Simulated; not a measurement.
# Metal on semiconductor: SiC/Zr, part 4 of 5

Wanted: barrier heights, local density of states and T(E) for SiC/Zr. The semiconductor is SiC zinc blende(111), undoped, with its far face capped by hydrogen, and the metal is Zr hcp(0001), with SiC wurtzite(0001) between them (whole bilayers). After relaxation the nearest pair at the metal is Zr–Si at 2.82 Å, at a slant. The common net has a side of 3.097 Å, which strains the semiconductor by +0.0 %, the layer between by +0.2 % and the metal by -4.1 %, against typed lattice constants near PBE's. The first steps treat the bulk crystals alone.

PBE DFT, plane waves, PAW files (the session's first sound run).

So far, transmission at the Fermi level (a spin, zone mean): step 5 (the contact's transmission, atomic planes in the barrier 8 …) 3.1e-4. Also channels of the lower lead: step 5 0.00926.

## 6. T(E) from the semiconductor into the metal, atomic planes in the barrier 16, gap between the electrodes 22.47 Å

Level of this step: PBE DFT, plane waves, PAW files; ballistic transmission by layer matching between semi-infinite leads.

System of this step: SiC/Zr. The cell holds 43 atoms: 15 C, 15 Si, 12 Zr and 1 H. Cell: a = 3.097 Å, b = 3.097 Å, c = 83.090 Å, α = 90.0°, β = 90.0°, γ = 120.0°. Regions: left electrode, 14 atoms (7 C and 7 Si); barrier, 16 atoms (8 C and 8 Si); right electrode, 12 atoms (12 Zr). Vacuum lies along c.

A thicker layer between them.

File input.yaml:

```yaml
crystal:
  lattice:
    - [3.097, 0.0, 0.0]
    - [-1.5485, 2.6820806755, 0.0]
    - [0.0, 0.0, 83.0904829564]
  atoms:
    - { symbol: C, position: [0.66666667, 0.33333333, 0.0974840886] }
    - { symbol: Si, position: [0.0, 0.0, 0.1050915703] }
    - { symbol: C, position: [0.0, 0.0, 0.127916845] }
    - { symbol: Si, position: [0.33333333, 0.66666667, 0.1355243268] }
    - { symbol: C, position: [0.33333333, 0.66666667, 0.1583496015] }
    - { symbol: Si, position: [0.66666667, 0.33333333, 0.1659570832] }
    - { symbol: C, position: [0.66666667, 0.33333333, 0.1887823579] }
    - { symbol: Si, position: [0.0, 0.0, 0.1963898397] }
    - { symbol: C, position: [0.0, 0.0, 0.2192151144] }
    - { symbol: Si, position: [0.33333333, 0.66666667, 0.2268225961] }
    - { symbol: C, position: [0.33333333, 0.66666667, 0.2496478708] }
    - { symbol: Si, position: [0.66666667, 0.33333333, 0.2572553526] }
    - { symbol: C, position: [0.66666667, 0.33333333, 0.280085739] }
    - { symbol: Si, position: [0.0, 0.0, 0.2876720853] }
    - { symbol: C, position: [0.0, 0.0, 0.3105095425] }
    - { symbol: Si, position: [0.33333333, 0.66666667, 0.3181466642] }
    - { symbol: C, position: [0.33333333, 0.66666667, 0.3410551489] }
    - { symbol: Si, position: [0.0, 0.0, 0.3486806486] }
    - { symbol: C, position: [0.0, 0.0, 0.3715939998] }
    - { symbol: Si, position: [0.33333333, 0.66666667, 0.3792043892] }
    - { symbol: C, position: [0.33333333, 0.66666667, 0.4020791318] }
    - { symbol: Si, position: [0.0, 0.0, 0.4097046315] }
    - { symbol: C, position: [0.0, 0.0, 0.4326179827] }
    - { symbol: Si, position: [0.33333333, 0.66666667, 0.4402283722] }
    - { symbol: C, position: [0.33333333, 0.66666667, 0.4631031148] }
    - { symbol: Si, position: [0.0, 0.0, 0.4707286144] }
    - { symbol: C, position: [0.0, 0.0, 0.4936419657] }
    - { symbol: Si, position: [0.33333333, 0.66666667, 0.5012523551] }
    - { symbol: C, position: [0.33333333, 0.66666667, 0.5241270977] }
    - { symbol: Si, position: [0.0, 0.0, 0.531878873] }
    - { symbol: Zr, position: [0.33333333, 0.66666667, 0.5581161657] }
    - { symbol: Zr, position: [0.66666667, 0.33333333, 0.5904672549] }
    - { symbol: Zr, position: [0.33333333, 0.66666667, 0.6234218019] }
    - { symbol: Zr, position: [0.66666667, 0.33333333, 0.6559032119] }
    - { symbol: Zr, position: [0.33333333, 0.66666667, 0.6883846218] }
    - { symbol: Zr, position: [0.66666667, 0.33333333, 0.7208660317] }
    - { symbol: Zr, position: [0.33333333, 0.66666667, 0.7533474417] }
    - { symbol: Zr, position: [0.66666667, 0.33333333, 0.7858288516] }
    - { symbol: Zr, position: [0.33333333, 0.66666667, 0.8183102615] }
    - { symbol: Zr, position: [0.66666667, 0.33333333, 0.8507916715] }
    - { symbol: Zr, position: [0.33333333, 0.66666667, 0.8832730814] }
    - { symbol: Zr, position: [0.66666667, 0.33333333, 0.9157544914] }
    - { symbol: H, position: [0.66666667, 0.33333333, 0.0842455086] }
kpoints:
  mp_grid: { grid: [12, 12, 1] }
scf:
  occupations: { method: fermi_dirac, width: 0.1 }
  max_iter: 150
hamiltonian:
  xc: pbe
efield:
  axis: 3
  dipole_correction: true
output:
  transmission:
    kmesh: [18, 18]
    e_range: [-2.5, 2.5]
    de: 0.05
    leads: [[5, 7], [36, 38]]
  dos: { projected: true, e_range: [-6, 5], de: 0.05 }
  write_potential: true
  write_density: true
  volumetric_format: npy
```

Launch:

```
$ dft run input.yaml --threads 4 --pin off --max-ram 10240MiB --backend cpu --events-out ev --progress --plain --runs-dir out
```

Numbers of over 12 decimals in the logs are rounded to 6 here.

The log of the run:

```text
[...]
Crystal: 43 atoms, lattice volume = 690.183 Å³
Basis set: ecut = 420 eV, 13453 PW (Γ)
Bands: 176, of which v1, the nominal top of the filled ones, is band 133 counted from 1 (132 counted from 0)
Symmetry: 6 space group operations
[...]
k-points: 19 of 144 (time reversal used)
[...]
SCF iter   1: F=—  HF=-63528.370537 eV  |F-HF|=—  |Δ(HF+E_count)|=         —  Δρ=5.37e-3  dr2=5.86e1  ethr=1.77e-3  p=-0.035 e·Å  D=-9.20e-3 V/Å  ΔV_dip=0.76 eV  dr2_dipole=2.71e1  V_vac-E_F(+/−)=3.71/3.38 eV  ⟨swp⟩=10.5  Hψ=18152  notcnv=0  defer=88
[...]
SCF iter  20: F=-63528.225604 eV  HF=-63528.225604 eV  |F-HF|=2.18e-8  |Δ(HF+E_count)|=   7.35e-9  Δρ=8.83e-7  dr2=2.93e-8  ethr=3.77e-11  p=-0.057 e·Å  D=-1.48e-2 V/Å  ΔV_dip=1.23 eV  dr2_dipole=3.71e-9  V_vac-E_F(+/−)=3.68/2.89 eV  ⟨swp⟩=21.8  Hψ=10060  notcnv=0
[...]
SCF 1 converged in 20 iterations: F = -63528.225604 eV  dr2 = 2.93e-8
[...]
transmission: 311 of 3108 steps passed
transmission: 622 of 3108 steps passed
[...]
transmission: 3108 of 3108 steps passed
[...]
SCF converged after 20 iterations
Free energy (F): -63528.225604 eV
[...]
Internal energy: -63527.730219 eV  (E = F + TS)
E sigma→0 (E₀):  -63527.977911 eV
Entropy (-TS):   -0.495385 eV (-11.521 meV/atom)
Fermi energy:    10.090317 eV
Dipole field:    D = -0.014862 V/Å  (p = -0.056687 e·Å, saw-weighted, corrected)
Work function:   Φ+ = 3.6818 eV (in doubt: plateau slope 2.6e0 eV/Å)   Φ− = 2.8897 eV (in doubt: plateau slope 4.2e-2 eV/Å)
[...]
--- Band table (eV; the first three rows and the last of 19) ---
  k-point 0: bands = [... 129 lower, 10.3881, 10.5709, 10.6990, 10.7442, 11.1324, 11.1324, 11.1375, 11.1375, ... 39 higher]
  k-point 1: bands = [... 129 lower, 10.3176, 10.3647, 10.4549, 10.6093, 10.8817, 10.9011, 10.9250, 10.9823, ... 39 higher]
  k-point 2: bands = [... 129 lower, 10.0627, 10.1118, 10.1736, 10.2942, 10.3521, 10.4525, 10.5297, 10.6384, ... 39 higher]
  k-point 18: bands = [... 129 lower, 9.2527, 9.4331, 9.5096, 9.5640, 10.1996, 10.2073, 10.2099, 10.2159, ... 39 higher]
--- Transmission ---
  basis      : 73 plane waves across, 84 finite elements along
  points     : 37, standing for a mesh of 18 x 18
[...]
channels       : 9.259259e-3 a spin
[...]
slowest decay  : 0.0709 /Å at (0.4444, 0.0000)
[...]
channels       : 7.191358e-1 a spin
[...]
slowest decay  : 0.0081 /Å at (0.1667, 0.0556)
  junction   : crystal 0 to crystal 1, 19.48 to 59.25 Å
    transmission   : 1.746478e-6 a spin
[...]
```

Wall time 5.3 min (4 threads of Arm Neoverse V2, shared host); peak memory 4.1 GiB.

This step gave:

- free energy: -63528.2256 eV
- Fermi energy: 10.09 eV
- transmission at the Fermi level (a spin, zone mean): 1.75e-6
- potential step in the lower lead: 63.3 meV

One spin. The transmission, zone mean by energy, zero at the Fermi level:

```csv
energy (eV),"transmission, zone mean"
-2.50,0.192
-2.35,0.0613
-2.25,0.0686
-2.10,0.00521
-1.95,3.5e-5
-1.80,1.2e-6
-1.70,3.1e-8
-1.55,0
-1.40,0
-1.30,0
-1.15,0
-1.00,0
-0.90,0
-0.75,0
-0.60,0
-0.45,0
-0.35,0
-0.20,0
-0.05,8.4e-7
0.00,1.7e-6
0.05,2.0e-6
0.20,2.0e-6
0.35,0
0.45,4.7e-6
0.60,1.8e-5
0.75,2.6e-5
0.90,2.9e-5
1.00,6.4e-5
1.15,2.2e-4
1.30,2.3e-4
1.40,0.00256
1.55,0.0111
1.70,0.0333
1.80,0.0553
1.85,0.0657
1.95,0.0504
2.00,0.0803
2.10,0.0488
2.25,0.0992
2.30,0.149
2.35,0.0772
2.50,0.142
```

One spin. Table of open channels, zone mean by energy, zero at the Fermi level:

```csv
energy (eV),lower lead,upper lead
-2.400,0.972,0.833
-2.200,0.676,0.917
-2.000,0.472,0.75
-1.800,0.306,0.590
-1.600,0.157,0.590
-1.400,0,0.645
-1.200,0,0.787
-1.000,0,0.991
-0.800,0,1.18
-0.600,0,1.32
-0.400,0,0.917
-0.200,0,0.682
0.000,0.00926,0.719
0.200,0.0648,1.13
0.400,0.0648,1.21
0.600,0.139,1.16
0.800,0.176,1.12
1.000,0.231,0.991
1.200,0.306,0.840
1.400,0.343,1.02
1.600,0.472,0.997
1.800,0.528,1.13
2.000,0.602,1.26
2.200,0.639,1.20
2.400,0.769,1.13
```

Transmission over k1 and k2. At 0.0000 eV from the Fermi level.

Ten even steps from '0' (0.00 × 1e-4) to '9' (1.89 × 1e-4):
```
000000000000000000
000000000000000000
000000000000000000
000000000000000000
000000000000000000
000000000000000000
000000000000000000
000000000000000000
900000000000000000
000000000000000000
000000000000000000
000000000000000000
000000000000000000
000000000000000000
000000000000000000
000000000000000000
000000000000000000
900000000900000000
```
Columns: k1 (b1) from -0.5 to 0.444; rows upwards: k2 (b2) from -0.5 to 0.444.

Projected DOS an atom over height of the atomic layer and energy from the Fermi level. Layers: H C Si C Si C Si C Si C Si C Si C Si C Si C Si C Si C Si C Si C Si C Si C Si Zr Zr Zr Zr Zr Zr Zr Zr Zr Zr Zr Zr; projections on atoms miss part of the total, and the computed bands can run out at the top of the range; a column is the mean of 3 neighbouring layers, the last of those left over.

Ten even steps from '0' (0.00 states/eV) to '9' (2.16 states/eV), each cell a mean:
```
000011101133335
000001111133335
000000111134446
000000000035565
000000000035544
000000000036667
000000000057768
000000000025559
000000000045447
000000000046666
000000000036666
000000000024444
011100010136665
121211111245554
132212121223332
121223232211111
122222222210000
132222222210000
122222222200000
121212121200000
111112111200000
111111111100000
```
Columns: height of the atomic layer (Å) from 7.94 to 76.1 (not evenly spaced); rows upwards: energy from the Fermi level (eV) from -6 to 3.2.

The semiconductor's channels close between -1.45 and -0.05 eV. In the worse lead the potential repeats within 63 meV, which the program flags as too much for a lead, so a field runs through the lead, as a polar stacking gives, or the lead is short. At one or more of this run's solves the program warned of density in the dipole ramp over its bound, where dipole, forces and levels can be off.

## 7. The first cell with another functional, cutoff 500 eV

This step: r2SCAN DFT, plane waves, PAW files; ballistic transmission by layer matching between semi-infinite leads.

System of this step: SiC/Zr. The cell holds 35 atoms: 11 C, 11 Si, 12 Zr and 1 H. Its edges and angles: a = 3.097 Å, b = 3.097 Å, c = 72.949 Å, α = 90.0°, β = 90.0°, γ = 120.0°. Regions: left electrode, 14 atoms (7 C and 7 Si); barrier, 8 atoms (4 C and 4 Si); right electrode, 12 atoms (12 Zr). Vacuum lies along c.

r2SCAN opens the gap somewhat, so the first cell is run again with it to see how the barriers share the change.

File input.yaml:

```yaml
crystal:
  lattice:
    - [3.097, 0.0, 0.0]
    - [-1.5485, 2.6820806755, 0.0]
    - [0.0, 0.0, 72.9494585305]
  atoms:
    - { symbol: C, position: [0.66666667, 0.33333333, 0.1110357796] }
    - { symbol: Si, position: [0.0, 0.0, 0.1197008108] }
    - { symbol: C, position: [0.0, 0.0, 0.1456991271] }
    - { symbol: Si, position: [0.33333333, 0.66666667, 0.1543641583] }
    - { symbol: C, position: [0.33333333, 0.66666667, 0.1803624746] }
    - { symbol: Si, position: [0.66666667, 0.33333333, 0.1890275058] }
    - { symbol: C, position: [0.66666667, 0.33333333, 0.2150258221] }
    - { symbol: Si, position: [0.0, 0.0, 0.2236908533] }
    - { symbol: C, position: [0.0, 0.0, 0.2496891696] }
    - { symbol: Si, position: [0.33333333, 0.66666667, 0.2583542008] }
    - { symbol: C, position: [0.33333333, 0.66666667, 0.2843525171] }
    - { symbol: Si, position: [0.66666667, 0.33333333, 0.2930175483] }
    - { symbol: C, position: [0.66666667, 0.33333333, 0.319021687] }
    - { symbol: Si, position: [0.0, 0.0, 0.3276626445] }
    - { symbol: C, position: [0.0, 0.0, 0.3536748369] }
    - { symbol: Si, position: [0.33333333, 0.66666667, 0.3623736284] }
    - { symbol: C, position: [0.33333333, 0.66666667, 0.3884667222] }
    - { symbol: Si, position: [0.0, 0.0, 0.397152276] }
    - { symbol: C, position: [0.0, 0.0, 0.4232509128] }
    - { symbol: Si, position: [0.33333333, 0.66666667, 0.4319192558] }
    - { symbol: C, position: [0.33333333, 0.66666667, 0.4579739168] }
    - { symbol: Si, position: [0.0, 0.0, 0.4668033005] }
    - { symbol: Zr, position: [0.33333333, 0.66666667, 0.4966879543] }
    - { symbol: Zr, position: [0.66666667, 0.33333333, 0.5335363105] }
    - { symbol: Zr, position: [0.33333333, 0.66666667, 0.5710720137] }
    - { symbol: Zr, position: [0.66666667, 0.33333333, 0.608068807] }
    - { symbol: Zr, position: [0.33333333, 0.66666667, 0.6450656003] }
    - { symbol: Zr, position: [0.66666667, 0.33333333, 0.6820623936] }
    - { symbol: Zr, position: [0.33333333, 0.66666667, 0.7190591869] }
    - { symbol: Zr, position: [0.66666667, 0.33333333, 0.7560559802] }
    - { symbol: Zr, position: [0.33333333, 0.66666667, 0.7930527735] }
    - { symbol: Zr, position: [0.66666667, 0.33333333, 0.8300495668] }
    - { symbol: Zr, position: [0.33333333, 0.66666667, 0.8670463601] }
    - { symbol: Zr, position: [0.66666667, 0.33333333, 0.9040431534] }
    - { symbol: H, position: [0.66666667, 0.33333333, 0.0959568466] }
kpoints:
  mp_grid: { grid: [12, 12, 1] }
scf:
  occupations: { method: fermi_dirac, width: 0.1 }
  max_iter: 150
hamiltonian:
  xc: r2scan
efield:
  axis: 3
  dipole_correction: true
output:
  transmission:
    kmesh: [18, 18]
    e_range: [-2.5, 2.5]
    de: 0.05
    leads: [[5, 7], [28, 30]]
  dos: { projected: true, e_range: [-6, 5], de: 0.05 }
  write_potential: true
  write_density: true
  volumetric_format: npy
```

The log of the run:

```text
[...]
Crystal: 35 atoms, lattice volume = 605.948 Å³
Basis set: ecut = 500 eV, 15483 PW (Γ), exchange–correlation on 96×96×2160 points (64 copies of the dense FFT grid, shifted against one another)
Bands: 152, of which v1, the nominal top of the filled ones, is band 117 counted from 1 (116 counted from 0)
Symmetry: 6 space group operations
[...]
k-points: 19 of 144 (time reversal used)
[...]
SCF iter   1: F=—  HF=-60158.632714 eV  |F-HF|=—  |Δ(HF+E_count)|=         —  Δρ=7.00e-3  dr2=5.51e0  dr2_τ=2.12e0  ethr=1.77e-3  p=-0.086 e·Å  D=-2.56e-2 V/Å  ΔV_dip=1.87 eV  dr2_dipole=8.54e-3  V_vac-E_F(+/−)=4.18/2.45 eV  ⟨swp⟩=12.5  Hψ=16368  notcnv=0  defer=12
[...]
SCF iter  16: F=-60159.425970 eV  HF=-60159.425970 eV  |F-HF|=3.40e-8  |Δ(HF+E_count)|=   4.81e-8  Δρ=1.71e-6  dr2=7.42e-8  dr2_τ=4.73e-10  ethr=4.29e-11  p=-0.071 e·Å  D=-2.13e-2 V/Å  ΔV_dip=1.55 eV  dr2_dipole=7.63e-9  V_vac-E_F(+/−)=4.12/2.73 eV  ⟨swp⟩=20.5  Hψ=8968  notcnv=0
[...]
SCF 1 converged in 16 iterations: F = -60159.425970 eV  dr2 = 7.42e-8
[...]
transmission: 218 of 2146 steps passed
transmission: 434 of 2146 steps passed
[...]
transmission: 2146 of 2146 steps passed
[...]
SCF converged after 16 iterations
Free energy (F): -60159.425970 eV
[...]
Internal energy: -60158.997064 eV  (E = F + TS)
E sigma→0 (E₀):  -60159.211517 eV
Entropy (-TS):   -0.428906 eV (-12.254 meV/atom)
Fermi energy:    10.070797 eV
Dipole field:    D = -0.021323 V/Å  (p = -0.071403 e·Å, saw-weighted, corrected)
Work function:   Φ+ = 4.1198 eV (in doubt: plateau slope 1.0e0 eV/Å)   Φ− = 2.7237 eV (in doubt: plateau slope 1.2e-2 eV/Å)
[...]
--- Band table (eV; the first three rows and the last of 19) ---
  k-point 0: bands = [... 113 lower, 10.3935, 10.4399, 10.5422, 10.7526, 11.2344, 11.2344, 11.2405, 11.2405, ... 31 higher]
  k-point 1: bands = [... 113 lower, 10.2914, 10.3628, 10.4223, 10.6725, 10.9595, 10.9808, 11.0020, 11.0679, ... 31 higher]
  k-point 2: bands = [... 113 lower, 10.0802, 10.1382, 10.2152, 10.3333, 10.3711, 10.4888, 10.5731, 10.6878, ... 31 higher]
  k-point 18: bands = [... 113 lower, 9.1402, 9.3310, 9.4187, 9.4787, 10.0890, 10.0957, 10.1126, 10.1244, ... 31 higher]
--- Transmission ---
  basis      : 85 plane waves across, 58 finite elements along
  points     : 37, standing for a mesh of 18 x 18
[...]
channels       : 9.259259e-3 a spin
[...]
slowest decay  : 0.0977 /Å at (0.4444, 0.0000)
[...]
channels       : 7.006173e-1 a spin
[...]
slowest decay  : 0.0246 /Å at (0.4444, 0.1111)
  junction   : crystal 0 to crystal 1, 19.48 to 49.10 Å
    transmission   : 4.732839e-5 a spin
[...]
```

Elapsed: 5.3 min, on 4 threads; peak memory 4.8 GiB.

This step gave:

- free energy: -60159.4260 eV
- Fermi energy: 10.07 eV
- transmission at the Fermi level (a spin, zone mean): 4.73e-5
- channels of the upper lead: 0.7006
- potential step in the lower lead: 36.2 meV
- potential step in the upper lead: 9 meV

One spin. Table of transmission, zone mean by energy, zero at the Fermi level:

```csv
energy (eV),"transmission, zone mean"
-2.400,0.0300
-2.200,0.00399
-2.000,7.8e-5
-1.800,0
-1.600,0
-1.400,0
-1.200,0
-1.000,0
-0.800,0
-0.600,0
-0.400,0
-0.200,0
0.000,4.7e-5
0.200,0
0.400,0
0.600,0.00298
0.800,0.00537
1.000,0.00354
1.200,0.00380
1.400,0.00356
1.600,0.00469
1.800,0.0185
2.000,0.0256
2.200,0.0882
2.400,0.101
2.450,0.108
```

One spin. Table of open channels, zone mean by energy, zero at the Fermi level:

```csv
energy (eV),lower lead,upper lead
-2.400,0.583,0.769
-2.200,0.435,0.861
-2.000,0.287,0.812
-1.800,0.0648,0.590
-1.600,0,0.664
-1.400,0,0.793
-1.200,0,0.917
-1.000,0,1.11
-0.800,0,1.25
-0.600,0,1.19
-0.400,0,0.824
-0.200,0,0.645
0.000,0.00926,0.701
0.200,0.0278,1.04
0.400,0.0648,1.17
0.600,0.120,1.18
0.800,0.176,1.27
1.000,0.213,1.10
1.200,0.306,0.818
1.400,0.343,0.812
1.600,0.361,0.941
1.800,0.472,0.978
2.000,0.528,1.03
2.200,0.602,1.18
2.400,0.639,1.16
```

Transmission over k1 and k2. At 0.0000 eV from the Fermi level.

Ten even steps from '0' (0.00 × 1e-3) to '9' (5.11 × 1e-3):
```
000000000000000000
000000000000000000
000000000000000000
000000000000000000
000000000000000000
000000000000000000
000000000000000000
000000000000000000
900000000000000000
000000000000000000
000000000000000000
000000000000000000
000000000000000000
000000000000000000
000000000000000000
000000000000000000
000000000000000000
900000000900000000
```
Columns: k1 (b1) from -0.5 to 0.444; rows upwards: k2 (b2) from -0.5 to 0.444.

Projected DOS an atom over height of the atomic layer and energy from the Fermi level. Layers: H C Si C Si C Si C Si C Si C Si C Si C Si C Si C Si C Si Zr Zr Zr Zr Zr Zr Zr Zr Zr Zr Zr Zr; projections on atoms miss part of the total, and the computed bands can run out at the top of the range; a column is the mean of 3 neighbouring layers, the last of those left over.

Ten even steps from '0' (0.00 states/eV) to '9' (1.60 states/eV), each cell a mean:
```
011011124445
000001235557
000000026677
000000026665
000000026766
000000039999
000000039999
000000013448
000000037667
000000038888
000000028777
000000015545
010101027887
121212147777
132312245564
242323222222
132324321111
232324321110
233323220000
132323220000
232323210000
122222210000
```
Columns: height of the atomic layer (Å) from 7.94 to 64.6 (not evenly spaced); rows upwards: energy from the Fermi level (eV) from -6 to 3.

The semiconductor's channels close between -1.75 and +0.00 eV. In the worse lead the potential repeats within 36 meV, which the program flags as too much for a lead, so a field runs through the lead, as a polar stacking gives, or the lead is short. At one or more of this run's solves the program warned of density in the dipole ramp over its bound, where dipole, forces and levels can be off.

(Continued in part 5 of 5.)

[Logs are printed without paths, hosts, clocks, repeated set-up lines and the standing remarks that a program may print on its own settings, such as how far it seeks lower states.]

[Hosts, paths, dates, database ids (printed as entryN), source tags and the programs' standing remarks are cut or masked in the printed files.]
